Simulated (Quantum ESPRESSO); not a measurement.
# puckered GeS, 1 layer, stepped through strain along the first axis, part 2 of 7

What law, if any, do the results for puckered GeS, 1 layer follow against strain along the first axis?

Quantum ESPRESSO 7.5; plane-wave DFT, PBE, GBRV ultrasoft pseudopotentials.

So far. Step 2 (Variable-cell relaxation of the reference):  The last row is no step: it is a fresh SCF in the final cell with a new plane-wave basis, -0 meV from the row before.

## (3) Relaxation with pw.x, -4 %

m0.relax.in reads:

```
&control
  prefix = 'm0.relax'
  outdir = './out'
  pseudo_dir = './pseudo'
  nstep = 40
  forc_conv_thr = 0.0003
  calculation = 'relax'
  tstress = .true.
/
&system
  ibrav = 0
  nat = 4
  ntyp = 2
  ecutwfc = 50
  ecutrho = 250
  occupations = 'smearing'
  smearing = 'fd'
  degauss = 0.002
/
&electrons
  conv_thr = 1e-09
  mixing_beta = 0.4
  electron_maxstep = 120
  mixing_mode = 'plain'
/
&ions
/
ATOMIC_SPECIES
  Ge  72.6300  ge_pbe_v1.4.uspp.F.UPF
  S   32.0600  s_pbe_v1.4.uspp.F.UPF
CELL_PARAMETERS angstrom
  4.33403351520000 0.00000000000000 0.00000000000000
  0.00000000000000 3.64039301200000 0.00000000000000
  0.00000000000000 0.00000000000000 17.44000000000000
ATOMIC_POSITIONS crystal
  Ge  0.068135627500 0.000000000000 0.426337155400
  S   0.431864372500 0.500000000000 0.439249835700
  S   0.931864372500 0.000000000000 0.560750164300
  Ge  0.568135627500 0.500000000000 0.573662844600
K_POINTS automatic
  8 8 1 0 0 0
```

Started as:

```bash
> OMP_NUM_THREADS=1 mpirun -n 4 pw.x -nk 4 -in m0.relax.in > m0.relax.out
```

Log:

```text
[banner, memory and clock lines left out]
Program PWSCF v.7.5 starts
[citation notice left out]

[...]
Message from routine setup:
[...]
bravais-lattice index     =            0
     lattice parameter (alat)  =       8.1901  a.u.
     unit-cell volume          =    1856.8791 (a.u.)^3
     number of atoms/cell      =            4
     number of atomic types    =            2
     number of electrons       =        40.00
     number of Kohn-Sham states=           24
     kinetic-energy cutoff     =      50.0000  Ry
     charge density cutoff     =     250.0000  Ry
     scf convergence threshold =      1.0E-09
     mixing beta               =       0.4000
     number of iterations used =            8  plain     mixing
     energy convergence thresh.=      1.0E-04
     force convergence thresh. =      3.0E-04
     Exchange-correlation=  SLA  PW   PBX  PBC
                           (   1   4   3   4   0   0   0)
     nstep                     =           40

[...]
PseudoPot. # 1 for Ge read from file:
     ./pseudo/ge_pbe_v1.4.uspp.F.UPF
     Pseudo is Ultrasoft + core correction, Zval = 14.0
     Generated by new atomic code, or converted to UPF format
     Using radial grid of  873 points,  6 beta functions with:
                l(1) =   0
                l(2) =   0
                l(3) =   1
                l(4) =   1
                l(5) =   2
                l(6) =   2
     Q(r) pseudized with  8 coefficients,  rinner =    1.400   1.400   1.400
                                                       1.400   1.400

     PseudoPot. # 2 for S  read from file:
     ./pseudo/s_pbe_v1.4.uspp.F.UPF
     Pseudo is Ultrasoft + core correction, Zval =  6.0
     Generated by new atomic code, or converted to UPF format
     Using radial grid of  907 points,  6 beta functions with:
                l(1) =   0
                l(2) =   0
                l(3) =   1
                l(4) =   1
                l(5) =   2
                l(6) =   2
     Q(r) pseudized with  8 coefficients,  rinner =    1.300   1.300   1.300
                                                       1.300   1.300

     atomic species   valence    mass     pseudopotential
     Ge               14.00    72.63000     Ge( 1.00)
     S                 6.00    32.06000     S ( 1.00)

      4 Sym. Ops. (no inversion) found ( 2 have fractional translation)

[...]
number of k points=    25  Fermi-Dirac smearing, width (Ry)=  0.0020
[...]
Dense  grid:   123911 G-vectors     FFT dimensions: (  48,  36, 180)

     Smooth grid:    88715 G-vectors     FFT dimensions: (  40,  32, 150)

     Initial potential from superposition of free atoms

     starting charge      39.9982, renormalised to      40.0000

     negative rho (up, down):  1.734E-04 0.000E+00
     Starting wfcs are   26 randomized atomic wfcs

     per-process dynamical memory:   111.5 Mb

     Self-consistent Calculation

     iteration #  1     ecut=    50.00 Ry     beta= 0.40
     Davidson diagonalization with overlap
     ethr =  1.00E-02,  avg # of iterations =  2.7

     Threshold (ethr) on eigenvalues was too large:
     Diagonalizing with lowered threshold

     Davidson diagonalization with overlap
     ethr =  3.38E-04,  avg # of iterations =  2.2

     negative rho (up, down):  2.259E-04 0.000E+00

     total energy              =    -475.53946154 Ry
     estimated scf accuracy    <       0.13361183 Ry

     iteration #  2     ecut=    50.00 Ry     beta= 0.40
[...]
negative rho (up, down):  2.684E-04 0.000E+00

[...]
total energy              =    -475.56279388 Ry
     estimated scf accuracy    <       0.01426918 Ry

     iteration #  3     ecut=    50.00 Ry     beta= 0.40
[...]
negative rho (up, down):  3.196E-04 0.000E+00

[...]
total energy              =    -475.56324606 Ry
     estimated scf accuracy    <       0.00390256 Ry

     iteration #  4     ecut=    50.00 Ry     beta= 0.40
[...]
negative rho (up, down):  3.405E-04 0.000E+00

[...]
total energy              =    -475.56350439 Ry
     estimated scf accuracy    <       0.00018783 Ry

     iteration #  5     ecut=    50.00 Ry     beta= 0.40
[...]
negative rho (up, down):  3.474E-04 0.000E+00

[...]
total energy              =    -475.56353791 Ry
     estimated scf accuracy    <       0.00002880 Ry

     iteration #  6     ecut=    50.00 Ry     beta= 0.40
[...]
negative rho (up, down):  3.526E-04 0.000E+00

[...]
total energy              =    -475.56354556 Ry
     estimated scf accuracy    <       0.00000215 Ry

     iteration #  7     ecut=    50.00 Ry     beta= 0.40
[...]
negative rho (up, down):  3.554E-04 0.000E+00

[...]
total energy              =    -475.56354614 Ry
     estimated scf accuracy    <       0.00000055 Ry

     iteration #  8     ecut=    50.00 Ry     beta= 0.40
[...]
negative rho (up, down):  3.570E-04 0.000E+00

[...]
total energy              =    -475.56354630 Ry
     estimated scf accuracy    <       0.00000021 Ry

     iteration #  9     ecut=    50.00 Ry     beta= 0.40
[...]
negative rho (up, down):  3.581E-04 0.000E+00

[...]
total energy              =    -475.56354631 Ry
     estimated scf accuracy    <       0.00000002 Ry

     iteration # 10     ecut=    50.00 Ry     beta= 0.40
[...]
negative rho (up, down):  3.588E-04 0.000E+00

[...]
total energy              =    -475.56354632 Ry
     estimated scf accuracy    <          2.5E-09 Ry

     iteration # 11     ecut=    50.00 Ry     beta= 0.40
[...]
negative rho (up, down):  3.599E-04 0.000E+00

[...]
End of self-consistent calculation

          k = 0.0000 0.0000 0.0000 ( 11059 PWs)   bands (ev):

   -25.4610 -25.4520 -25.4519 -25.4486 -25.4215 -25.4126 -25.4046 -25.3996
   -25.3930 -25.3870 -15.5998 -13.8181  -8.8294  -6.0612  -5.6670  -4.8410
    -4.4700  -3.0930  -2.8921  -1.2927   0.3758   1.3728   2.1600   3.3048

          k = 0.0000 0.1488 0.0000 ( 11049 PWs)   bands (ev):

   -25.4596 -25.4532 -25.4500 -25.4492 -25.4209 -25.4128 -25.4052 -25.4007
[...]
convergence has been achieved in  11 iterations

     negative rho (up, down):  3.599E-04 0.000E+00

     Forces acting on atoms (cartesian axes, Ry/au):

     atom    1 type  1   force =    -0.01435070    0.00000000   -0.00688270
     atom    2 type  2   force =     0.01435070    0.00000000   -0.00181850
     atom    3 type  2   force =     0.01435070    0.00000000    0.00181850
     atom    4 type  1   force =    -0.01435070   -0.00000000    0.00688270

     Total force =     0.030416     Total SCF correction =     0.000066

     Computing stress (Cartesian axis) and pressure

     negative rho (up, down):  3.599E-04 0.000E+00
          total   stress  (Ry/bohr**3)                   (kbar)     P=        7.50
   0.00007669   0.00000000   0.00000000           11.28        0.00        0.00
   0.00000000   0.00005568   0.00000000            0.00        8.19        0.00
   0.00000000   0.00000000   0.00002068            0.00        0.00        3.04

     BFGS Geometry Optimization
     Energy error            =      9.3E-04 Ry
     Gradient error          =      1.4E-02 Ry/Bohr

     number of scf cycles    =   1
     number of bfgs steps    =   0

     energy             new  =    -475.5635463202 Ry

     new trust radius        =       0.0159158456 bohr
     new conv_thr            =       0.0000000010 Ry

ATOMIC_POSITIONS (crystal)
Ge               0.0663834345        0.0000000000        0.4261283155
S                0.4336165655        0.5000000000        0.4391946574
S                0.9336165655        0.0000000000        0.5608053426
Ge               0.5663834345        0.5000000000        0.5738716845

[...]
NEW-OLD atomic charge density approx. for the potential

     negative rho (up, down):  3.563E-04 0.000E+00

     per-process dynamical memory:   117.7 Mb

[...]
!    total energy              =    -475.56435503 Ry
[...]
Total force =     0.022856     Total SCF correction =     0.000112
[...]
number of bfgs steps    =   1
[...]
energy             new  =    -475.5643550286 Ry
[...]
new trust radius        =       0.0175074301 bohr
[...]
!    total energy              =    -475.56498625 Ry
[...]
Total force =     0.014785     Total SCF correction =     0.000035
[...]
number of bfgs steps    =   2
[...]
energy             new  =    -475.5649862542 Ry
[...]
new trust radius        =       0.0262611452 bohr
[...]
!    total energy              =    -475.56544581 Ry
[...]
Total force =     0.003777     Total SCF correction =     0.000024
[...]
number of bfgs steps    =   3
[...]
energy             new  =    -475.5654458100 Ry
[...]
new trust radius        =       0.0077838118 bohr
[...]
!    total energy              =    -475.56547677 Ry
[...]
Total force =     0.002071     Total SCF correction =     0.000041
[...]
number of bfgs steps    =   4
[...]
energy             new  =    -475.5654767715 Ry
[...]
new trust radius        =       0.0017963947 bohr
[...]
!    total energy              =    -475.56548180 Ry
[...]
Total force =     0.002034     Total SCF correction =     0.000008
[...]
number of bfgs steps    =   5
[...]
energy             new  =    -475.5654818043 Ry
[...]
WARNING: bfgs curvature condition failed, Theta= 0.994
     new trust radius        =       0.0019760341 bohr
[...]
!    total energy              =    -475.56548811 Ry
[...]
Total force =     0.002015     Total SCF correction =     0.000004
[...]
number of bfgs steps    =   6
[...]
energy             new  =    -475.5654881104 Ry
[...]
new trust radius        =       0.0029640512 bohr
[...]
!    total energy              =    -475.56549732 Ry
[...]
Total force =     0.001957     Total SCF correction =     0.000002
[...]
number of bfgs steps    =   7
[...]
energy             new  =    -475.5654973150 Ry
[...]
new trust radius        =       0.0044460768 bohr
[...]
Self-consistent Calculation

     iteration #  1     ecut=    50.00 Ry     beta= 0.40
     Davidson diagonalization with overlap
     ethr =  1.00E-06,  avg # of iterations =  3.0

     Threshold (ethr) on eigenvalues was too large:
     Diagonalizing with lowered threshold

     Davidson diagonalization with overlap
     ethr =  5.89E-09,  avg # of iterations =  5.1

     negative rho (up, down):  3.611E-04 0.000E+00

     total energy              =    -475.56551002 Ry
     estimated scf accuracy    <       0.00000094 Ry

[...]
iteration #  7     ecut=    50.00 Ry     beta= 0.40
[...]
negative rho (up, down):  3.603E-04 0.000E+00

[...]
End of self-consistent calculation

          k = 0.0000 0.0000 0.0000 ( 11059 PWs)   bands (ev):

   -25.4596 -25.4526 -25.4515 -25.4486 -25.4239 -25.4147 -25.4083 -25.4037
   -25.3971 -25.3912 -15.4072 -13.6248  -8.7706  -6.0998  -5.5519  -4.8734
    -4.2084  -2.9668  -2.8153  -1.3399   0.3821   1.7224   2.4048   2.9255

          k = 0.0000 0.1488 0.0000 ( 11049 PWs)   bands (ev):

   -25.4581 -25.4528 -25.4507 -25.4493 -25.4233 -25.4149 -25.4089 -25.4047
   -25.3963 -25.3909 -15.2828 -13.5603  -8.9077  -6.4200  -5.4526  -4.8198
    -4.3726  -3.1724  -2.6221  -1.4236   0.5149   2.0752   2.3442   2.8874

[...]
the Fermi energy is    -0.3203 ev

!    total energy              =    -475.56551011 Ry
     estimated scf accuracy    <          2.6E-12 Ry
     smearing contrib. (-TS)   =      -0.00000000 Ry
     internal energy E=F+TS    =    -475.56551011 Ry

     The total energy is F=E-TS. E is the sum of the following terms:
     one-electron contribution =   -1351.77374972 Ry
     hartree contribution      =     695.33704995 Ry
     xc contribution           =    -133.29927913 Ry
     ewald contribution        =     314.17046879 Ry

     convergence has been achieved in   7 iterations

     negative rho (up, down):  3.603E-04 0.000E+00

     Forces acting on atoms (cartesian axes, Ry/au):

     atom    1 type  1   force =     0.00032642    0.00000000    0.00089497
     atom    2 type  2   force =    -0.00032642    0.00000000   -0.00083169
     atom    3 type  2   force =    -0.00032642    0.00000000    0.00083169
     atom    4 type  1   force =     0.00032642   -0.00000000   -0.00089497

     Total force =     0.001847     Total SCF correction =     0.000008

     Computing stress (Cartesian axis) and pressure

     negative rho (up, down):  3.603E-04 0.000E+00
          total   stress  (Ry/bohr**3)                   (kbar)     P=        2.74
   0.00002460   0.00000000   0.00000000            3.62        0.00        0.00
   0.00000000   0.00003297   0.00000000            0.00        4.85        0.00
   0.00000000   0.00000000  -0.00000169            0.00        0.00       -0.25

     Energy error            =      1.3E-05 Ry
     Gradient error          =      8.9E-04 Ry/Bohr

     number of scf cycles    =   9
     number of bfgs steps    =   8

     energy             old  =    -475.5654973150 Ry
     energy             new  =    -475.5655101123 Ry

     CASE: energy            _new < energy            _old

     new trust radius        =       0.0066691152 bohr
     new conv_thr            =            1.
```

It took 7.8 min on 4 MPI ranks of Arm Neoverse V1, shared host; peak memory 0.92 GiB.

The steps of the relaxation:

```csv
step,energy less that of the first step (eV),largest force (eV/Å)
1,0.0000,0.4092
2,-0.0110,0.3060
3,-0.0196,0.1951
4,-0.0258,0.0514
5,-0.0263,0.0305
6,-0.0263,0.0304
7,-0.0264,0.0298
8,-0.0265,0.0279
9,-0.0267,0.0245
10,-0.0269,0.0234
11,-0.0272,0.0222
12,-0.0273,0.0169
13,-0.0273,0.0130
14,-0.0274,0.0064
```

The atoms that moved most (Å):

```csv
atom,dx,dy,dz,length
S3,0.038,0.000,0.026,0.046
S2,0.038,0.000,-0.026,0.046
Ge4,-0.038,0.000,-0.007,0.039
Ge1,-0.038,0.000,0.007,0.039
```

The relaxation lowers the energy by 7 meV an atom.

Read from the output:

| Item | Value |
| --- | --- |
| free energy | -6470.3990 eV |
| Fermi energy | -0.2865 eV |

(Part 2 of 7 ends here.)

[Logs are printed without paths, hosts, clocks, repeated set-up lines and the standing remarks that a program may print on its own settings, such as how far it seeks lower states.]

[Hosts, paths, dates, database ids (printed as entryN), source tags and the programs' standing remarks are cut or masked in the printed files.]

[Maps of the electrostatic potential energy from the unnamed code leave out the sawtooth potential of an applied field or a dipole correction, so their vacuum need not be flat; planar profiles and work functions include it.]
